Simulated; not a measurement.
# How well the gap of H6PbCI3N (CH3NH3PbI3) can be computed

The study climbs from cheap functionals to G0W0 on H6PbCI3N (CH3NH3PbI3) and then asks what each convergence step is worth.

Calculated with an electronic-structure code; density functionals, hybrids, G0W0, plane waves, PAW.

The structure was built from a prototype and need not be the compound's stable phase.

## 1. Set-up

The cell holds 12 atoms: 1 C, 1 N, 6 H, 1 Pb and 3 I. Cell: a = 6.201 Å, b = 6.271 Å, c = 6.109 Å, α = 90.1°, β = 89.9°, γ = 89.6°.

The structure was relaxed with PBEsol-D3(BJ). The runs that relaxed it are not among those shown. Spin-orbit coupling is left out unless a step names it. The default PAW set here is soft_2. Its files were made with PBE.

## 2. PBEsol bands

The cheap functional maps the bands first; the places of the edges decide which points the dearer methods must see.

This step: DFT, PBEsol, plane waves, PAW.

Contents of input.yaml:

```yaml
crystal:
  lattice:
    - [6.2011612532, 0.0214916833, 0.0032272617]
    - [0.0214916833, 6.2709941061, -0.0028709233]
    - [0.0032272617, -0.0028709233, 6.1090437724]
  atoms:
    - { symbol: C, position: [0.9112110935, 0.9576718953, 0.9996988103] }
    - { symbol: "N", position: [0.126346717, 0.0579547956, 0.0002658709] }
    - { symbol: H, position: [0.9323985377, 0.783606171, 0.9983685453] }
    - { symbol: H, position: [0.2162203099, 1.015149571, 0.8617758637] }
    - { symbol: H, position: [0.823409493, 0.0090650962, 0.8525145161] }
    - { symbol: H, position: [0.118950993, 0.2237687831, 0.0012519658] }
    - { symbol: H, position: [0.8233506839, 0.0072511031, 0.1477688963] }
    - { symbol: H, position: [0.2160093061, 1.0138886177, 0.1381943464] }
    - { symbol: Pb, position: [0.4884799531, 0.4861077303, 0.4999309968] }
    - { symbol: I, position: [0.4222418864, 0.5429610874, -2.66964e-05] }
    - { symbol: I, position: [0.4383537462, -0.0159519279, 0.5001482389] }
    - { symbol: I, position: [-0.0264469183, 0.4177691413, 0.4998244199] }
kpoints:
  mp_grid: { grid: [4, 4, 4] }
  band_path:
    path:
      - [[0.0, 0.0, 0.0], [0.5, 0.0, 0.0], [0.5, 0.5, 0.0], [0.0, 0.0, 0.0], [0.5, 0.5, 0.5], [0.5, 0.0, 0.0]]
      - [[0.5, 0.5, 0.0], [0.5, 0.5, 0.5]]
    npoints: 10
hamiltonian:
  xc: pbesol
scf:
  occupations: { method: fermi_dirac, width: 0.02 }
  n_extra_bands: 8
output:
  eigenvalues: true
  write_density: true
  write_potential: true
  elf: true
  volumetric_format: npy
```

Command:

```
dft run input.yaml --threads 3 --pin off --max-ram 92160MiB --backend cuda --events-out ev --progress --plain --runs-dir out --devices 1 --max-vram 13GiB  # rebuilt from the run's record
```

Numbers of over 12 decimals in the logs are rounded to 6 here.

The program printed:

```text
scf.n_extra_bands = 8 over 40 filled bands (N_el = 80.0): the run solves 48 bands
GPUs: using 1 of 1 available (devices: 1).
Engine: dft, x86_64-unknown-linux-gnu
Pseudopotentials: kind: paw
Pseudopotential: C, paw, valence charge 4, recommended cutoff 420 eV (normal), C.paw
Pseudopotential: N, paw, valence charge 5, recommended cutoff 420 eV (normal), N.paw
Pseudopotential: H, paw, valence charge 1, recommended cutoff 420 eV (normal), H.paw
Pseudopotential: Pb, paw, valence charge 14, recommended cutoff 420 eV (normal), Pb.paw
Pseudopotential: I, paw, valence charge 17, recommended cutoff 420 eV (normal), I.paw
Functional definition: PBEsol
  exchange = pbesol_x
  correlation = pbesol_c
device memory: the entry about to start is reckoned to put 4.8 GiB on a device that reports 40.1 GiB free (of which the cap on the GPU budget leaves the run 13.0 GiB)
GPU FFT provider: cuFFT
GPU libraries: cuBLAS 13.8.2, cuFFT 12.4.0, cuSOLVER 12.3.4
Crystal: 12 atoms, lattice volume = 237.562 Å³
Basis set: ecut = 420 eV, 4641 PW (Γ)
Bands: 48, of which v1, the nominal top of the filled ones, is band 40 counted from 1 (39 counted from 0)
Symmetry: 1 space group operations
Space group: P1 (ITA 1), of the structure as read, at distance tolerance 6.2e-5 Å
k-points: 36 of 64 (time reversal used)
Non-local potential: C, projectors of the file, l = 0: 2, l = 1: 2, l = 2: 1
Non-local potential: N, projectors of the file, l = 0: 2, l = 1: 2, l = 2: 1
Non-local potential: H, projectors of the file, l = 0: 2, l = 1: 1
Non-local potential: Pb, projectors of the file, l = 0: 2, l = 1: 2, l = 2: 2, l = 3: 2
Non-local potential: I, projectors of the file, l = 0: 2, l = 1: 2, l = 2: 2, l = 3: 2
PAW form: soft (Blöchl's): semilocal exchange-correlation on the pseudo side does not see the compensation charge
PAW frozen core: C, regenerated for the run's functional, and the local potential with it (the file was generated under x = pbe(κ = 0.804, μ = 0.219515), c = pbe(β = 0.066725))
PAW frozen core: N, regenerated for the run's functional, and the local potential with it (the file was generated under x = pbe(κ = 0.804, μ = 0.219515), c = pbe(β = 0.066725))
PAW frozen core: Pb, regenerated for the run's functional, and the local potential with it (the file was generated under x = pbe(κ = 0.804, μ = 0.219515), c = pbe(β = 0.066725))
PAW frozen core: I, regenerated for the run's functional, and the local potential with it (the file was generated under x = pbe(κ = 0.804, μ = 0.219515), c = pbe(β = 0.066725))
PAW one-centre angular grid: C, 110 points (default); XC on 64 Gauss nodes
PAW one-centre angular grid: N, 110 points (default); XC on 64 Gauss nodes
PAW one-centre angular grid: H, 110 points (default); XC on 64 Gauss nodes
PAW one-centre angular grid: Pb, 590 points (default); XC on 64 Gauss nodes
PAW one-centre angular grid: I, 590 points (default); XC on 64 Gauss nodes
Initial density: superposition of atomic densities (neutral atoms: chi_scale 0, normalization atom), corrected by the library's trained network
Initial wavefunctions: pseudopotential atomic-orbital guess
GPU buffer pool allocated for 91125 grid points (all kernels)
GPU transforms: local potential and band sums: pruned to the plane-wave sphere, on 45×45×45
Functional: x = pbesol(κ = 0.804, μ = 0.123457), c = pbesol(β = 0.046)
SCF iter   1: F=—  HF=-34775.615717 eV  |F-HF|=—  |Δ(HF+E_count)|=         —  Δρ=3.28e-3  dr2=2.00e-2  ethr=1.77e-3  ⟨swp⟩=10.8  Hψ=8843  notcnv=0  defer=1
preconditioner: auto → Resta (q_TF=auto, 2.276 Å⁻¹)  ε∞=2.7  [insulator: Δε(μ)=1.676 eV  Ē_g=12.653 eV  σ=0.020 eV  W_gap=1.00  n_scr=48 (ndim 8)  ℏωp=16.7 eV  f_vac=0.145  D(μ)=0.00/eV (n_scr^D=0)  ε∞_Penn≈2.7]
SCF iter   2: F=—  HF=-34775.611152 eV  |F-HF|=—  |Δ(HF+E_count)|=   4.56e-3  Δρ=1.69e-3  dr2=5.30e-3  ethr=2.50e-5  ⟨swp⟩=3.0  Hψ=3231  notcnv=0  defer=89
SCF iter   3: F=—  HF=-34775.611426 eV  |F-HF|=—  |Δ(HF+E_count)|=   2.73e-4  Δρ=5.61e-4  dr2=7.00e-4  ethr=6.62e-6  ⟨swp⟩=2.0  Hψ=3278  notcnv=0  defer=89
SCF iter   4: F=—  HF=-34775.611421 eV  |F-HF|=—  |Δ(HF+E_count)|=   5.05e-6  Δρ=1.73e-4  dr2=7.22e-5  ethr=8.74e-7  ⟨swp⟩=2.5  Hψ=3267  notcnv=0  defer=89
SCF iter   5: F=—  HF=-34775.611635 eV  |F-HF|=—  |Δ(HF+E_count)|=   2.15e-4  Δρ=7.87e-5  dr2=1.41e-5  ethr=9.02e-8  ⟨swp⟩=2.0  Hψ=3079  notcnv=0  defer=89
SCF iter   6: F=—  HF=-34775.611635 eV  |F-HF|=—  |Δ(HF+E_count)|=   4.27e-7  Δρ=2.43e-5  dr2=1.64e-6  ethr=1.76e-8  ⟨swp⟩=2.0  Hψ=3079  notcnv=0  defer=89
SCF iter   7: F=—  HF=-34775.611637 eV  |F-HF|=—  |Δ(HF+E_count)|=   2.55e-6  Δρ=5.49e-6  dr2=1.09e-7  ethr=2.04e-9  ⟨swp⟩=2.0  Hψ=2539  notcnv=0  defer=89
SCF iter   8: F=-34775.611637 eV  HF=-34775.611637 eV  |F-HF|=1.01e-8  |Δ(HF+E_count)|=   2.35e-7  Δρ=1.79e-6  dr2=1.05e-8  ethr=1.25e-10  ⟨swp⟩=11.4  Hψ=5510  notcnv=0
SCF 1 converged in 8 iterations: F = -34775.611637 eV  dr2 = 1.05e-8
[...]
device memory: the entry about to start is reckoned to put 3.7 GiB on a device that reports 41.8 GiB free (of which the cap on the GPU budget leaves the run 13.0 GiB)
NSCF: frozen V_eff on 62 k-points
SCF converged after 8 iterations
Free energy (F): -34775.611637 eV
Harris-Foulkes:  -34775.611637 eV  (|F-HF|=1.01e-8)
Internal energy: -34775.611637 eV  (E = F + TS)
E sigma→0 (E₀):  -34775.611637 eV
Fermi energy:    4.585891 eV
--- Per-component energies (eV) ---
  E_band       = -1438.277759
  E_kinetic    = 1159.566650
  E_local      = -8978.449817  (includes V_loc(G=0)·N_el)
  E_nonlocal   = 169.061540
  E_hartree    = 4272.835169
  E_xc         = -759.151003
  E_vxc        = -719.811088  (∫ρ·V_xc dr)
  E_paw        = -24685.475241  (= ΣΔE_a)
  E_vpaw       = -1614.312208  (= ΣTr[D̂ρ^β])
  E_aug_tail   = -0.007359  (compensation charges beyond the density's cutoff)
  E_ewald      = -5955.339319
  E_core_change = 1.347742  (= ΣΔE_core)
  E_smearing   = -0.000000  (= −TS)
  E_closure    = -0.000000  (closes the sum)
  Σ components = -34775.611637   (vs F -34775.611637, Δ=0.00e0)
--- Band table (eV; the first three rows and the last of 36) ---
  k-point 0: bands = [... 36 lower, 2.4573, 2.5052, 2.6698, 2.7550, 7.2964, 8.1066, 8.1141, 8.5091, ... 4 higher]
  k-point 1: bands = [... 36 lower, 2.4294, 2.5236, 2.6786, 2.7911, 7.5711, 7.7988, 8.1001, 8.7387, ... 4 higher]
  k-point 2: bands = [... 36 lower, 2.4987, 2.6144, 2.6897, 3.1372, 6.3427, 8.0032, 8.6808, 8.8450, ... 4 higher]
  k-point 35: bands = [... 36 lower, 2.7827, 3.0316, 3.0539, 3.7513, 5.4207, 5.5014, 5.7796, 8.1380, ... 4 higher]
```

The job ended after 8.2 s (1 × NVIDIA H100 80GB HBM3 (shared by 6 runs) with 3 threads of AMD EPYC 7R13 (Zen 3), shared host; peak memory 1.1 GiB; 16 s of CPU time).

Numbers from this step:

| Item | Value |
| --- | --- |
| filled bands | 40 |
| gap | 1.669 eV |
| valence top at | R |
| conduction bottom at | R |
| least direct gap | 1.669 eV |

The gap is direct, at (0.500, 0.500, 0.500).

The electronic bands at the labelled points (eV, zero at the top of the highest nominally filled band):

```tsv
point	band 37	band 38	band 39	band 40	band 41	band 42	band 43	band 44
Γ	-1.29	-1.25	-1.08	-1.00	3.55	4.36	4.36	4.76
halfway	-1.30	-1.21	-1.16	-0.97	3.68	4.07	4.32	4.77
X	-1.36	-1.30	-1.08	-0.58	2.47	3.95	4.35	4.98
halfway	-1.39	-1.35	-0.85	-0.53	2.27	3.67	4.39	4.55
M	-1.40	-1.24	-0.66	-0.40	2.06	2.16	4.73	4.94
halfway	-1.31	-1.22	-1.10	-0.82	3.50	3.76	4.25	4.52
Γ	-1.29	-1.25	-1.08	-1.00	3.55	4.36	4.36	4.76
halfway	-1.51	-1.10	-0.93	-0.79	3.31	3.42	4.01	4.64
R	-0.97	-0.72	-0.70	0.00	1.67	1.75	2.03	4.39
halfway	-1.15	-1.09	-0.81	-0.45	2.07	3.35	3.82	4.77
X	-1.36	-1.30	-1.08	-0.58	2.47	3.95	4.35	4.98
jump to M	-1.40	-1.24	-0.66	-0.40	2.06	2.16	4.73	4.94
halfway	-1.08	-1.00	-0.68	-0.30	1.86	1.93	3.60	4.61
R	-0.97	-0.72	-0.70	0.00	1.67	1.75	2.03	4.39
```

Electrostatic potential energy in the ab plane at fractional z = 0.000, with atoms of C and N and H and I within 0.2 Å of it. With pseudopotentials it is smooth inside the atoms' cores, unlike the true potential.

Values in eV, 9 rows by 16 columns, each cell a mean:
```
-13  -5  -7   1   5   7   8   8   9   9   8   7   3 -23 -44 -42
  0   6   7   7   7   7   7   8   8   9   9   8   7   2 -22 -29
  5   8   8   8   5  -2  -6  -6  -2   5   8   9   8   6  -2  -7
  8   9   8   5  -7 -11   3   3 -11  -7   5   8   9   9   8   8
  9   9   8   5  -7 -11   1   1 -11  -7   5   8   9   9   9   9
  7   6   6   6   5  -1  -5  -5  -1   5   8   9   9   9   8   8
  3 -17 -24   1   6   7   7   8   8   9   9   9   9   8   8   7
 -1 -26 -36 -11   4   7   8   8   9   9   9   8   8   7   5   4
-16 -44 -47 -32   1   6   7   8   8   9   8   8   5  -8 -26 -24
```
Columns run along a (6.2 Å; values clipped at the 3rd and 97th percentile), rows up along b (6.3 Å). Atoms in or near the plane, at fractional coordinates: C at (0.91, 0.96), N at (0.13, 0.06), H at (0.93, 0.78), H at (0.12, 0.22), I at (0.42, 0.54).

Valence density in the ab plane at fractional z = 0.000, with atoms of C and N and H and I within 0.2 Å of it. It is the smooth field of the valence electrons, not physical close to the nuclei.

Ten steps, logarithmic in the rise over the least value, from '0' (0 e/Å³) to '9' (18 e/Å³), each cell a mean:
```
44432100000012455
32111000000002455
31000000000001345
21000111100000244
10001222211000122
00012345431000000
00012478742100000
00013599852100000
00012479742100000
00012345431000000
00001222211000000
01111111100000000
13421000000000000
24531000000000000
35652100000000111
46653100000001233
56653100000012444
```
Columns run along a (6.2 Å), rows up along b (6.3 Å). Atoms in or near the plane, at fractional coordinates: C at (0.91, 0.96), N at (0.13, 0.06), H at (0.93, 0.78), H at (0.12, 0.22), I at (0.42, 0.54).

## 3. PBEsol+SOC

The many-body steps leave out spin-orbit coupling, so its effect is taken from a two-component run, with twice the bands.

This step: DFT, PBEsol with spin-orbit coupling, plane waves, PAW.

Edit input.yaml of step 2 so:

```diff
@@ -21,6 +21,4 @@
   band_path:
-    path:
-      - [[0.0, 0.0, 0.0], [0.5, 0.0, 0.0], [0.5, 0.5, 0.0], [0.0, 0.0, 0.0], [0.5, 0.5, 0.5], [0.5, 0.0, 0.0]]
-      - [[0.5, 0.5, 0.0], [0.5, 0.5, 0.5]]
-    npoints: 10
+    path: [[0.0, 0.0, 0.0], [0.5, 0.0, 0.0], [0.5, 0.5, 0.0], [0.5, 0.5, 0.5]]
+    npoints: 1
 hamiltonian:
@@ -28,4 +26,7 @@
 scf:
-  occupations: { method: fermi_dirac, width: 0.02 }
-  n_extra_bands: 8
+  occupations: { method: fixed }
+  n_extra_bands: 16
+magnetization:
+  noncollinear: true
+  spin_orbit: true
 output:
```

The program printed:

```text
[...]
GPUs: using 1 of 1 available (devices: 1).
[...]
non-collinear run that drives no moment, with spin-orbit: no starting moment large enough to seed its density (crystal.atoms[].spin), no starting occupations that ask for one, no magnetisation constraint and no magnetic field, so the semilocal B_xc is pinned to zero
[...]
GPU FFT provider: cuFFT
[...]
k-point 0: bands = [... 76 lower, 2.8430, 2.8430, 3.0063, 3.0063, 7.2645, 7.2645, 7.6625, 7.6625, ... 12 higher]
  k-point 1: bands = [... 76 lower, 2.7672, 2.8673, 2.9505, 3.0620, 7.0333, 7.3692, 7.7584, 7.8469, ... 12 higher]
  k-point 2: bands = [... 76 lower, 2.8716, 2.8716, 3.2710, 3.2710, 6.1262, 6.1262, 8.0180, 8.0180, ... 12 higher]
  k-point 35: bands = [... 76 lower, 3.2613, 3.2613, 3.8886, 3.8886, 4.6277, 4.6277, 5.9273, 5.9273, ... 12 higher]
[key lines of the parts left out:]
SCF converged after 9 iterations
Magnetization: |M| = 0.0000 μB,  M = (+0.0000, +0.0000, +0.0000) μB
Free energy (F): -34822.151480 eV
Fermi energy:    3.888584 eV
```

The job ended after 13 s (1 × NVIDIA H100 80GB HBM3 (shared by 6 runs) with 3 threads; peak memory 1.6 GiB).

This step gave:

- gap: 0.7391 eV
- valence top at: R
- conduction bottom at: R
- least direct gap: 0.7391 eV

The gap stands −0.93 eV against PBEsol.

## 4. HSE06

The screened hybrid is the usual rung above semilocal functionals: a quarter of exact exchange, cut off beyond a few ångström.

This step: DFT, HSE06, plane waves, PAW.

Edit input.yaml of step 3 so:

```diff
@@ -19,3 +19,3 @@
 kpoints:
-  mp_grid: { grid: [4, 4, 4] }
+  mp_grid: { grid: [2, 2, 2] }
   band_path:
@@ -24,14 +24,7 @@
 hamiltonian:
-  xc: pbesol
+  xc: hse06
 scf:
   occupations: { method: fixed }
-  n_extra_bands: 16
-magnetization:
-  noncollinear: true
-  spin_orbit: true
+  n_extra_bands: 8
 output:
   eigenvalues: true
-  write_density: true
-  write_potential: true
-  elf: true
-  volumetric_format: npy
```

The program printed:

```text
[...]
GPUs: using 1 of 1 available (devices: 1).
[...]
davidson cushion auto → on  (no smearing: the cushion is to keep the highest requested band from converging to the state above it; pin scf.eigensolver.cushion to override)
[...]
GPU FFT provider: cuFFT
GPU libraries: cuBLAS 13.8.2, cuFFT 12.4.0, cuSOLVER 12.3.4
Crystal: 12 atoms, lattice volume = 237.562 Å³
Basis set: ecut = 420 eV, 4641 PW (Γ)
[...]
E sigma→0 (E₀):  -35197.417774 eV
Fermi energy:    3.468512 eV
[...]
--- Band table (eV; the first three rows and the last of 8) ---
  k-point 0: bands = [... 36 lower, 1.8851, 1.9523, 2.1165, 2.2146, 7.8450, 8.5690, 8.5740, 9.0076, ... 4 higher]
  k-point 1: bands = [... 36 lower, 1.9502, 2.0597, 2.1392, 2.7015, 6.7037, 8.4586, 9.2248, 9.3953, ... 4 higher]
  k-point 2: bands = [... 36 lower, 1.6623, 2.0251, 2.1266, 2.6820, 6.3228, 8.5555, 8.8922, 9.3977, ... 4 higher]
  k-point 7: bands = [... 36 lower, 2.2451, 2.4936, 2.5374, 3.4685, 5.7382, 5.8376, 6.1065, 8.6809, ... 4 higher]
[key lines of the parts left out:]
Free energy (F): -35197.417774 eV
```

Elapsed: 19 s, on 1 × NVIDIA H100 80GB HBM3 (shared by 6 runs) with 3 threads; peak memory 1.3 GiB; 28 s of CPU time.

Numbers from this step:

```
gap                  : 2.270 eV
valence top at       : R
conduction bottom at : R
least direct gap     : 2.270 eV
```

The gap stands +0.60 eV against PBEsol.

## 5. HSE06+SOC

This step: DFT, HSE06 with spin-orbit coupling, plane waves, PAW.

Edit input.yaml of step 4 so:

```diff
@@ -27,3 +27,6 @@
   occupations: { method: fixed }
-  n_extra_bands: 8
+  n_extra_bands: 16
+magnetization:
+  noncollinear: true
+  spin_orbit: true
 output:
```

The program printed:

```text
[...]
GPUs: using 1 of 1 available (devices: 1).
[...]
GPU FFT provider: cuFFT
GPU libraries: cuBLAS 13.8.2, cuFFT 12.4.0, cuSOLVER 12.3.4
Crystal: 12 atoms, lattice volume = 237.562 Å³
Basis set: ecut = 420 eV, 4641 PW (Γ)
Bands: 96, of which v1, the nominal top of the filled ones, is band 80 counted from 1 (79 counted from 0)
Symmetry: 1 space group operations + 1 with time reversal
[...]
--- Band table (eV; the first three rows and the last of 8) ---
  k-point 0: bands = [... 76 lower, 2.3288, 2.3288, 2.4890, 2.4890, 7.8084, 7.8084, 8.1028, 8.1028, ... 12 higher]
  k-point 1: bands = [... 76 lower, 2.3459, 2.3459, 2.8451, 2.8451, 6.4477, 6.4477, 8.4690, 8.4690, ... 12 higher]
  k-point 2: bands = [... 76 lower, 2.3392, 2.3392, 2.7942, 2.7942, 6.1263, 6.1263, 8.5258, 8.5258, ... 12 higher]
  k-point 7: bands = [... 76 lower, 2.7570, 2.7570, 3.6213, 3.6213, 4.8219, 4.8219, 6.2713, 6.2713, ... 12 higher]
[key lines of the parts left out:]
Magnetization: |M| = 0.0000 μB,  M = (+0.0000, +0.0000, +0.0000) μB
Free energy (F): -35201.485285 eV
Fermi energy:    3.621337 eV
```

The job ended after 50 s (1 × NVIDIA H100 80GB HBM3 (shared by 6 runs) with 3 threads; peak memory 1.9 GiB; 70 s of CPU time).

This step gave:

```yaml
gap: 1.201 eV
valence_top_at: R
conduction_bottom_at: R
least_direct_gap: 1.201 eV
```

The gap stands −1.07 eV against HSE06.

(Continued in part 2 of 2.)

[Paths, hosts, dates, memory and timing lines, banners, echoed tables and standing remarks are left out of the program output.]

[Logs are printed without paths, hosts, clocks, repeated set-up lines and the standing remarks that a program may print on its own settings, such as how far it seeks lower states.]

[Runs of the session that timed out or met a known fault of the program may be left out.]

[Cells called generated may have been cut or substituted from an entry of the Crystallography Open Database or the Materials Project.]

[Hosts, paths, dates, database ids (printed as entryN), source tags and the programs' standing remarks are cut or masked in the printed files.]
